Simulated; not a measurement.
# Simulated STM of Cu(111)-(2x2)-Pb, top site, part 2 of 3

Wanted: filled- and empty-state images of Cu(111)-(2x2)-Pb, top site.

Plane-wave DFT, PBE, built-in PAW (the session's first sound run).

So far, work function, upper face (eV): step 2 (relaxation) 3.78.

**3. Band densities for the images**

This step: plane-wave DFT, PBE, built-in PAW; Tersoff-Hamann images.

In the Tersoff-Hamann model the current follows the density of the states between the Fermi level and the bias, at the tip's place. That density is a faint tail, so the mesh is dense, empty bands are added and converged tightly, and narrow windows give the spectrum.

The input, input.yaml:

```yaml
crystal:
  lattice:
    - [5.1053109602, 0.0, 0.0]
    - [2.5526554801, 4.4213289857, 0.0]
    - [0.0, 0.0, 26.0877582649]
  atoms:
    - { symbol: Cu, position: [0.0, 0.0, 0.3258233196] }
    - { symbol: Cu, position: [0.0, 0.5, 0.3258233196] }
    - { symbol: Cu, position: [0.5, 0.0, 0.3258233196] }
    - { symbol: Cu, position: [0.5, 0.5, 0.3258233196] }
    - { symbol: Cu, position: [0.1666666667, 0.1666666667, 0.405716519] }
    - { symbol: Cu, position: [0.1666666667, 0.6666666667, 0.405716519] }
    - { symbol: Cu, position: [0.6666666667, 0.1666666667, 0.405716519] }
    - { symbol: Cu, position: [0.6666666667, 0.6666666667, 0.405716519] }
    - { symbol: Cu, position: [0.3333333333, 0.3333333333, 0.4883548155] }
    - { symbol: Cu, position: [0.3395528729, 0.8302235636, 0.4849014158] }
    - { symbol: Cu, position: [0.8302235636, 0.3395528729, 0.4849014158] }
    - { symbol: Cu, position: [0.8302235636, 0.8302235636, 0.4849014158] }
    - { symbol: Cu, position: [0.0, 0.0, 0.5578309861] }
    - { symbol: Cu, position: [-0.0012146969, 0.5006073484, 0.570992752] }
    - { symbol: Cu, position: [0.5006073484, -0.0012146969, 0.570992752] }
    - { symbol: Cu, position: [0.5006073484, 0.5006073484, 0.570992752] }
    - { symbol: Pb, position: [0.0, 0.0, 0.6542666357] }
kpoints:
  mp_grid: { grid: [12, 12, 1] }
hamiltonian:
  xc: pbe
scf:
  occupations: { method: fermi_dirac, width: 0.05 }
  convergence: { dr2_threshold: 1.0e-09 }
  n_extra_bands: 33
efield:
  axis: 3
  dipole_correction: true
  ramp_position: 0.97
  ramp_width: 0.06
output:
  band_densities:
    - { e_range: [-0.05, 0] }
    - { e_range: [-0.4, 0] }
    - { e_range: [-1.2, 0] }
    - { e_range: [0, 0.05] }
    - { e_range: [0, 0.4] }
    - { e_range: [0, 1.2] }
    - { e_range: [-2.0, -1.8] }
    - { e_range: [-1.8, -1.6] }
    - { e_range: [-1.6, -1.4] }
    - { e_range: [-1.4, -1.2] }
    - { e_range: [-1.2, -1.0] }
    - { e_range: [-1.0, -0.8] }
    - { e_range: [-0.8, -0.6] }
    - { e_range: [-0.6, -0.4] }
    - { e_range: [-0.4, -0.2] }
    - { e_range: [-0.2, 0.0] }
    - { e_range: [0.0, 0.2] }
    - { e_range: [0.2, 0.4] }
    - { e_range: [0.4, 0.6] }
    - { e_range: [0.6, 0.8] }
    - { e_range: [0.8, 1.0] }
    - { e_range: [1.0, 1.2] }
    - { e_range: [1.2, 1.4] }
    - { e_range: [1.4, 1.6] }
    - { e_range: [1.6, 1.8] }
    - { e_range: [1.8, 2.0] }
  band_residual_tolerance: 0.0001
  dos: { projected: true, e_range: [-5, 4] }
  write_potential: true
  write_density: true
  volumetric_format: npy
```

Command:

```console
$ dft run input.yaml --threads 4 --pin off --max-ram 12288MiB --backend cpu --events-out ev --progress --plain --runs-dir out
```

Numbers of over 12 decimals in the logs are rounded to 6 here.

What it wrote:

```text
[...]
Crystal: 17 atoms, lattice volume = 588.860 Å³
Basis set: ecut = 420 eV, 11589 PW (Γ)
Bands: 192, of which v1, the nominal top of the filled ones, is band 159 counted from 1 (158 counted from 0)
Symmetry: 6 space group operations
[...]
k-points: 19 of 144 (time reversal used)
[...]
SCF iter   1: F=—  HF=-117905.555216 eV  |F-HF|=—  |Δ(HF+E_count)|=         —  Δρ=2.36e-3  dr2=3.06e-1  ethr=1.77e-3  p=0.120 e·Å  D=3.69e-2 V/Å  ΔV_dip=-0.96 eV  dr2_dipole=9.47e-2  V_vac-E_F(+/−)=3.87/4.83 eV  ⟨swp⟩=6.8  Hψ=14688  notcnv=0  defer=310
[...]
SCF iter  14: F=-117905.568728 eV  HF=-117905.568728 eV  |F-HF|=4.95e-10  |Δ(HF+E_count)|=   4.93e-9  Δρ=2.73e-7  dr2=7.22e-10  ethr=1.00e-12  p=0.130 e·Å  D=4.00e-2 V/Å  ΔV_dip=-1.04 eV  dr2_dipole=6.97e-11  V_vac-E_F(+/−)=3.79/4.83 eV  ⟨swp⟩=17.4  Hψ=18537  notcnv=0
SCF 1 converged in 14 iterations: F = -117905.568728 eV  dr2 = 7.22e-10
[...]
WARN: The output density's exchange-correlation potential varies sharply where the density is thin. Do not read a vacuum level from v_tot or v_xc, or from such a field of the output density. On a cell that repeats whose density bears no net charge and no dipole along the vacuum's axis use v_es (v_loc + v_h of the components); under efield.dipole_correction with no amplitude use v_es + v_field, which holds any externa [...]
SCF converged after 14 iterations
Free energy (F): -117905.568728 eV
[...]
Internal energy: -117905.517400 eV  (E = F + TS)
E sigma→0 (E₀):  -117905.543064 eV
Entropy (-TS):   -0.051327 eV (-3.019 meV/atom)
Fermi energy:    3.266438 eV
Dipole field:    D = 0.040017 V/Å  (p = 0.130224 e·Å, saw-weighted, corrected)
Work function:   Φ+ = 3.7908 eV   Φ− = 4.8348 eV
[...]
--- Band table (eV; the first three rows and the last of 19) ---
  k-point 0: bands = [... 155 lower, 2.8726, 2.8726, 3.1093, 3.7151, 3.7151, 4.0719, 4.4027, 4.4027, ... 29 higher]
  k-point 1: bands = [... 155 lower, 2.9208, 2.9503, 3.1160, 3.3286, 3.6520, 3.8386, 4.1068, 4.3707, ... 29 higher]
  k-point 2: bands = [... 155 lower, 2.5590, 3.0072, 3.0799, 3.3960, 3.4455, 3.5499, 3.8058, 4.4026, ... 29 higher]
  k-point 18: bands = [... 155 lower, 1.7320, 2.3145, 2.3610, 2.4180, 3.6320, 3.6479, 4.0314, 5.3398, ... 29 higher]
--- Band densities, each state counted as filled ---
  window                                       electrons  max residual (eV)  cut levels
  e_range: [-0.05, 0]                           0.583333             1.6e-6           0
  e_range: [-0.4, 0]                            3.583333             2.0e-6           0
  e_range: [-1.2, 0]                            8.638889             2.0e-6           0
  e_range: [0, 0.05]                            0.083333             1.7e-6           0
  e_range: [0, 0.4]                             1.555556             5.4e-6           0
  e_range: [0, 1.2]                             6.902778             1.8e-5           0
  e_range: [-2, -1.8]                          13.416667             1.7e-6           0
  e_range: [-1.8, -1.6]                        14.611111             1.4e-6           0
  e_range: [-1.6, -1.4]                        13.416667             1.2e-6           0
  e_range: [-1.4, -1.2]                         2.611111             9.7e-7           0
  e_range: [-1.2, -1]                           1.208333             1.1e-6           0
  e_range: [-1, -0.8]                           1.583333             1.9e-6           0
  e_range: [-0.8, -0.6]                         1.333333             1.8e-6           0
  e_range: [-0.6, -0.4]                         0.930556             1.9e-6           0
  e_range: [-0.4, -0.2]                         1.611111             2.0e-6           0
  e_range: [-0.2, 0]                            1.972222             1.7e-6           0
  e_range: [0, 0.2]                             0.666667             2.2e-6           0
  e_range: [0.2, 0.4]                           0.888889             5.4e-6           0
  e_range: [0.4, 0.6]                           1.986111             1.8e-5           0
  e_range: [0.6, 0.8]                           1.111111             1.3e-5           0
  e_range: [0.8, 1]                             0.763889             4.6e-6           0
  e_range: [1, 1.2]                             1.486111             8.3e-6           0
  e_range: [1.2, 1.4]                           1.013889             4.5e-6           0
  e_range: [1.4, 1.6]                           1.125000             4.6e-6           0
  e_range: [1.6, 1.8]                           0.930556             4.3e-6           0
  e_range: [1.8, 2]                             1.083333             4.0e-6           0
```

Run time: 60 s. Hardware: 4 threads of Intel Xeon 6975P-C (Granite Rapids), shared host; peak memory 3.7 GiB.

The column dr2 measures how far the density is from self-consistency, as an energy; F and HF (Harris–Foulkes) agree once it is small.

Numbers from this step:

```
energy at zero smearing        : -117905.5431 eV
work function, upper face      : 3.791 eV
work function, lower face      : 4.835 eV
dipole along the normal        : 0.1302 e·Å
decay constant at -0.05 V      : 1.050 Å⁻¹
decay constant at -0.4 V       : 1.079 Å⁻¹
decay constant at -1.2 V       : 1.103 Å⁻¹
decay constant at +0.05 V      : 0.9405 Å⁻¹
decay constant at +0.4 V       : 0.9983 Å⁻¹
decay constant at +1.2 V       : 0.9782 Å⁻¹
step between the vacuum levels : -1.044 eV
```

Tip height over the top atom over a1 and a2. Constant current at the density 4.911e-06 e/Å^3, sample bias +0.4 V.

Ten even steps from '_' (4.36 Å) to '@' (4.68 Å):
```
@@@@@@%%##**==--::....::--==**##%%@@
@@@@@@%%##**++--::......::--++**##%%
%%%%%%%%##**++==::..____..::==++**##
##########**++==::..______..::==++**
++********++==--::..________..::--==
====++++++====--::..__________..::--
::----====----::::..____________..::
..::::::::::::::......__________....
....................................
......__________......::::::::::::::
::::..____________..::::----====----
==--::..__________..::--====++++++==
++==--::..________..::--==++********
##**++==::..______..::==++**########
%%##**++==::..____..::==++**##%%%%%%
@@%%##**++--::......::--++**##%%@@@@
@@@@%%##**==--::....::--==**##%%@@@@
@@@@@@%%##++==::......::==++##%%@@@@
```
Columns: a1 from 0 to 0.944; rows upwards: a2 from 0 to 0.944.

Tip height over the top atom over a1 and a2. Constant current at the density 5.137e-04 e/Å^3, sample bias +1.2 V.

Values in Å, 12 rows by 16 columns, each cell a mean:
```
3.30 3.30 3.27 3.23 3.16 3.07 2.96 2.86 2.77 2.78 2.85 2.95 3.06 3.15 3.22 3.27
3.25 3.26 3.25 3.22 3.17 3.09 2.99 2.88 2.77 2.73 2.76 2.85 2.96 3.06 3.15 3.21
3.14 3.17 3.18 3.17 3.13 3.07 2.99 2.89 2.78 2.69 2.67 2.72 2.81 2.91 3.01 3.09
3.03 3.07 3.09 3.09 3.06 3.02 2.96 2.88 2.77 2.69 2.64 2.64 2.70 2.79 2.88 2.96
2.87 2.91 2.93 2.95 2.94 2.92 2.88 2.83 2.77 2.72 2.68 2.66 2.67 2.71 2.76 2.81
2.79 2.80 2.81 2.82 2.82 2.81 2.80 2.79 2.77 2.76 2.76 2.76 2.76 2.76 2.77 2.77
2.83 2.79 2.74 2.71 2.69 2.69 2.70 2.73 2.78 2.83 2.87 2.89 2.91 2.91 2.90 2.87
2.95 2.89 2.81 2.73 2.67 2.64 2.65 2.71 2.79 2.87 2.94 2.99 3.02 3.03 3.03 3.00
3.11 3.05 2.97 2.87 2.77 2.69 2.66 2.70 2.80 2.90 2.99 3.07 3.12 3.15 3.16 3.15
3.21 3.16 3.09 3.00 2.89 2.79 2.72 2.72 2.80 2.90 3.01 3.10 3.16 3.21 3.23 3.23
3.29 3.25 3.20 3.12 3.03 2.92 2.82 2.76 2.79 2.88 2.99 3.09 3.17 3.24 3.28 3.29
3.31 3.29 3.25 3.19 3.11 3.00 2.90 2.80 2.78 2.84 2.94 3.05 3.14 3.22 3.27 3.30
```
Columns: a1 from 0 to 0.944; rows upwards: a2 from 0 to 0.944.

Tip height over the top atom over a1 and a2. Constant current at the density 2.773e-05 e/Å^3, sample bias +1.2 V.

Ten even steps from '0' (4.36 Å) to '9' (4.68 Å):
```
999876432112346789
999876532111235678
888876542100124567
777776542100012456
566665432100001234
445554432100000123
233443322100000012
122222221110000011
111111111111111111
111000001112222222
221000000122334433
432100000123445554
543210000123456666
765421000124567777
876542100124567888
987653211123567899
998764321123467899
999875421112457899
```
Columns: a1 from 0 to 0.944; rows upwards: a2 from 0 to 0.944.

Tip height over the top atom over a1 and a2. Constant current at the density 1.974e-06 e/Å^3, sample bias -0.05 V.

Ten even steps from '_' (4.39 Å) to '@' (4.64 Å):
```
@@@@@@%%##**==--::....::--==**##%%@@
@@@@@@%%##**++--::......::--++**##%%
%%%%%%%%##**++--::..____..::--++**##
##########**++--::..______..::--++**
++********++==--::..________..::--==
====++++++====--::..__________..::--
----========----::..____________..::
::::::------::::::....__________....
....::::::::::::....................
::..................::::::::::::::::
--::::............::::--------------
==--::::....__....::::--====++++++==
++====--::........::--====++********
##**++==--::......::--==++**########
%%##**++==--::....::--==++**##%%%%%%
@@%%##**++==::::..::::==++**##%%@@@@
@@@@%%##**==--::....::--==**##%%@@@@
@@@@@@%%##++==--::..::--==++##%%@@@@
```
Columns: a1 from 0 to 0.944; rows upwards: a2 from 0 to 0.944.

Density over a1 and a2. Constant height 4.5 Å over the top atom, sample bias +0.05 V.

Values in units of 1e-6 e/Å³, 12 rows by 16 columns, each cell a mean:
```
1.2 1.2 1.2 1.1 1.0 0.9 0.8 0.8 0.7 0.7 0.8 0.8 0.9 1.0 1.1 1.2
1.1 1.2 1.2 1.1 1.0 0.9 0.8 0.8 0.7 0.7 0.7 0.8 0.8 0.9 1.0 1.1
1.0 1.0 1.0 1.0 1.0 0.9 0.8 0.8 0.7 0.7 0.7 0.7 0.7 0.8 0.9 0.9
0.9 0.9 0.9 0.9 0.9 0.9 0.8 0.8 0.7 0.7 0.7 0.7 0.7 0.7 0.8 0.8
0.8 0.8 0.8 0.8 0.8 0.8 0.8 0.7 0.7 0.7 0.7 0.7 0.7 0.7 0.7 0.7
0.7 0.7 0.7 0.7 0.7 0.7 0.7 0.7 0.7 0.7 0.7 0.7 0.7 0.7 0.7 0.7
0.7 0.7 0.7 0.7 0.7 0.7 0.7 0.7 0.7 0.7 0.8 0.8 0.8 0.8 0.8 0.8
0.8 0.8 0.7 0.7 0.7 0.7 0.7 0.7 0.7 0.8 0.8 0.8 0.9 0.9 0.9 0.9
1.0 0.9 0.8 0.8 0.7 0.7 0.7 0.7 0.7 0.8 0.8 0.9 1.0 1.0 1.0 1.0
1.1 1.0 0.9 0.9 0.8 0.7 0.7 0.7 0.7 0.8 0.9 0.9 1.0 1.1 1.1 1.1
1.2 1.2 1.1 1.0 0.9 0.8 0.7 0.7 0.7 0.8 0.8 0.9 1.0 1.1 1.2 1.2
1.3 1.2 1.2 1.1 1.0 0.9 0.8 0.7 0.7 0.7 0.8 0.9 1.0 1.1 1.2 1.2
```
Columns: a1 from 0 to 0.944; rows upwards: a2 from 0 to 0.944.

The local density of states 4 A over the top atom by energy, zero at the Fermi level; values in e/(Å³ eV):

| energy (eV) | mean over the cell | over Pb (atom 17) |
| --- | --- | --- |
| -1.90 | 6.6e-6 | 1.5e-5 |
| -1.70 | 5.2e-6 | 1.2e-5 |
| -1.50 | 3.3e-6 | 9.7e-6 |
| -1.30 | 5.6e-6 | 1.1e-5 |
| -1.10 | 1.2e-5 | 2.7e-5 |
| -0.90 | 2.4e-5 | 4.7e-5 |
| -0.70 | 2.1e-5 | 4.1e-5 |
| -0.50 | 3.0e-5 | 6.1e-5 |
| -0.30 | 3.3e-5 | 6.8e-5 |
| -0.10 | 6.0e-5 | 8.8e-5 |
| -0.03 | 1.1e-4 | 1.7e-4 |
| 0.03 | 4.4e-5 | 7.5e-5 |
| 0.10 | 3.8e-5 | 5.5e-5 |
| 0.30 | 2.9e-5 | 5.6e-5 |
| 0.50 | 1.1e-4 | 2.0e-4 |
| 0.70 | 3.4e-5 | 4.8e-5 |
| 0.90 | 8.5e-5 | 1.1e-4 |
| 1.10 | 7.4e-5 | 1.2e-4 |
| 1.30 | 1.5e-4 | 2.0e-4 |
| 1.50 | 1.1e-4 | 1.3e-4 |
| 1.70 | 1.9e-4 | 2.4e-4 |
| 1.90 | 3.8e-4 | 4.0e-4 |

States from -0.05 to 0 eV. Table of planar mean of the window's density by height over the top atom:

| height over the top atom (Å) | planar mean of the window's density (e/Å³) |
| --- | --- |
| 1.50 | 7.7e-4 |
| 1.75 | 5.0e-4 |
| 2.00 | 3.2e-4 |
| 2.25 | 2.0e-4 |
| 2.50 | 1.2e-4 |
| 2.75 | 7.4e-5 |
| 3.00 | 4.5e-5 |
| 3.25 | 2.7e-5 |
| 3.50 | 1.6e-5 |
| 3.75 | 9.6e-6 |
| 4.00 | 5.7e-6 |
| 4.25 | 3.4e-6 |
| 4.50 | 2.0e-6 |
| 4.75 | 1.2e-6 |
| 5.00 | 6.8e-7 |
| 5.25 | 4.0e-7 |
| 5.50 | 2.3e-7 |
| 5.75 | 1.3e-7 |
| 6.00 | 7.8e-8 |
| 6.25 | 4.6e-8 |
| 6.50 | 2.7e-8 |
| 6.75 | 1.6e-8 |
| 7.00 | 9.1e-9 |
| 7.25 | 5.3e-9 |

Projected DOS per atom over height of the atomic layer and energy from the Fermi level. Layers: Cu4 Cu4 Cu4 Cu4 Pb from below.

Values in states/eV, 22 rows by 5 columns, each cell a mean:
```
0.04 0.06 0.08 0.13 0.42
0.05 0.06 0.09 0.12 0.51
0.06 0.08 0.12 0.16 0.88
0.12 0.13 0.13 0.18 0.69
0.10 0.10 0.10 0.12 0.52
0.17 0.16 0.15 0.15 0.86
0.20 0.20 0.14 0.19 1.09
0.16 0.17 0.13 0.12 1.12
0.31 0.27 0.26 0.23 1.50
0.21 0.16 0.17 0.13 1.04
0.36 0.33 0.32 0.33 1.25
0.38 0.31 0.34 0.36 0.81
0.61 0.36 0.38 0.52 0.51
4.55 4.08 3.67 3.37 0.30
4.56 3.09 3.60 4.71 0.52
3.62 2.61 2.92 3.68 0.72
4.89 3.81 3.65 4.29 0.46
2.25 2.91 2.94 2.71 0.31
1.80 2.21 2.18 2.22 0.25
1.26 2.45 2.33 1.61 0.12
0.75 1.58 1.49 0.91 0.14
0.49 1.08 1.04 0.54 0.14
```
Columns: height of the atomic layer (Å) from 8.5 to 17.1; rows upwards: energy from the Fermi level (eV) from -4.97 to 3.92.

Band density in the ca plane at fractional y = 0.000, with atoms of Cu and Pb within 0.2 Å of it.

Values in units of 1e-2 Å⁻³, 8 rows by 16 columns, each cell a mean:
```
0.9 0.1 0.0 0.1 0.2 0.2 1.2 0.5 0.3 0.4 0.3 0.1 0.0 0.0 0.0 0.0
0.2 0.1 0.0 0.1 0.2 0.2 0.1 0.2 0.4 0.4 0.2 0.0 0.0 0.0 0.0 0.0
0.3 0.1 0.1 0.1 0.2 0.1 0.1 0.1 0.3 0.3 0.1 0.0 0.0 0.0 0.0 0.0
1.8 0.2 0.0 0.1 0.1 0.1 1.0 1.5 0.2 0.1 0.1 0.0 0.0 0.0 0.0 0.0
1.0 0.1 0.0 0.1 0.1 0.1 0.6 0.8 0.2 0.2 0.1 0.0 0.0 0.0 0.0 0.0
0.3 0.1 0.1 0.1 0.2 0.1 0.1 0.1 0.3 0.3 0.1 0.0 0.0 0.0 0.0 0.0
0.3 0.1 0.0 0.1 0.2 0.2 0.1 0.2 0.4 0.3 0.2 0.0 0.0 0.0 0.0 0.0
1.6 0.1 0.0 0.0 0.2 0.2 2.3 0.6 0.4 0.5 0.3 0.1 0.0 0.0 0.0 0.0
```
Columns run along c (16.0 Å, from fractional 0.31 to 0.92 of the cell), rows up along a (5.1 Å). Atoms in or near the plane, at fractional coordinates: Cu at (0.33, 0.00), Cu at (0.33, 0.50), Cu at (0.56, 0.00), Cu at (0.57, 0.50), Pb at (0.65, 0.00).

Band density in the ca plane at fractional y = 0.000, with atoms of Cu and Pb within 0.2 Å of it.

Ten steps, logarithmic in the rise over the least value, from '0' (0.00 Å⁻³) to '9' (0.38 Å⁻³), each cell a mean:
```
58731122222222222686333244333211000000000000
34321222222222222343333322233210000000000000
22222222222223222222233333333210000000000000
22222223222233222222223333322100000000000000
33221222222222222233222222221100000000000000
46521122222222222257422222111000000000000000
69841122222222222389732221110000000000000000
58731122222222222278622221111000000000000000
34321222222222222234322222211000000000000000
22222223222223222222223333321100000000000000
22222223222233222222233333332110000000000000
23322222222222222333233332333210000000000000
46521122222222222565333234233210000000000000
69831122222222222797333245423311000000000000
```
Columns run along c (16.0 Å, from fractional 0.31 to 0.92 of the cell), rows up along a (5.1 Å). Atoms in or near the plane, at fractional coordinates: Cu at (0.33, 0.00), Cu at (0.33, 0.50), Cu at (0.56, 0.00), Cu at (0.57, 0.50), Pb at (0.65, 0.00).

Band density in the ca plane at fractional y = 0.000, with atoms of Cu and Pb within 0.2 Å of it.

Values in units of 1e-1 Å⁻³, 8 rows by 16 columns, each cell a mean:
```
2.0 0.2 0.1 0.1 0.2 0.2 2.1 0.5 0.3 0.3 0.4 0.1 0.0 0.0 0.0 0.0
0.2 0.1 0.2 0.2 0.2 0.2 0.2 0.2 0.3 0.3 0.2 0.0 0.0 0.0 0.0 0.0
0.3 0.1 0.2 0.1 0.2 0.2 0.2 0.3 0.2 0.2 0.1 0.0 0.0 0.0 0.0 0.0
3.8 0.3 0.1 0.1 0.2 0.1 2.1 3.3 0.2 0.1 0.0 0.0 0.0 0.0 0.0 0.0
2.0 0.2 0.1 0.1 0.2 0.2 1.2 1.8 0.2 0.1 0.0 0.0 0.0 0.0 0.0 0.0
0.2 0.1 0.2 0.2 0.2 0.2 0.2 0.2 0.3 0.2 0.1 0.0 0.0 0.0 0.0 0.0
0.3 0.1 0.2 0.1 0.2 0.2 0.3 0.3 0.3 0.3 0.3 0.0 0.0 0.0 0.0 0.0
3.8 0.3 0.1 0.1 0.2 0.2 3.9 0.7 0.3 0.4 0.4 0.1 0.0 0.0 0.0 0.0
```
Columns run along c (16.0 Å, from fractional 0.31 to 0.92 of the cell), rows up along a (5.1 Å). Atoms in or near the plane, at fractional coordinates: Cu at (0.33, 0.00), Cu at (0.33, 0.50), Cu at (0.56, 0.00), Cu at (0.57, 0.50), Pb at (0.65, 0.00).

By hand: a state at energy E under a flat barrier decays with κ = 0.512 √(barrier in eV) Å⁻¹. For the window at +0.05 V the mean barrier is 3.79 − (+0.03) = 3.77 eV, so κ = 0.99 Å⁻¹ for states at the zone centre; the fit gives 0.94 Å⁻¹. It is smaller, as where the barrier has not reached its full height so near the surface.

Over the biases and setpoints the corrugation runs from 0.25 to 1.1 Å.

[end of part 2 of 3]

[Logs are printed without paths, hosts, clocks, repeated set-up lines and the standing remarks that a program may print on its own settings, such as how far it seeks lower states.]

[Hosts, paths, dates, database ids (printed as entryN), source tags and the programs' standing remarks are cut or masked in the printed files.]
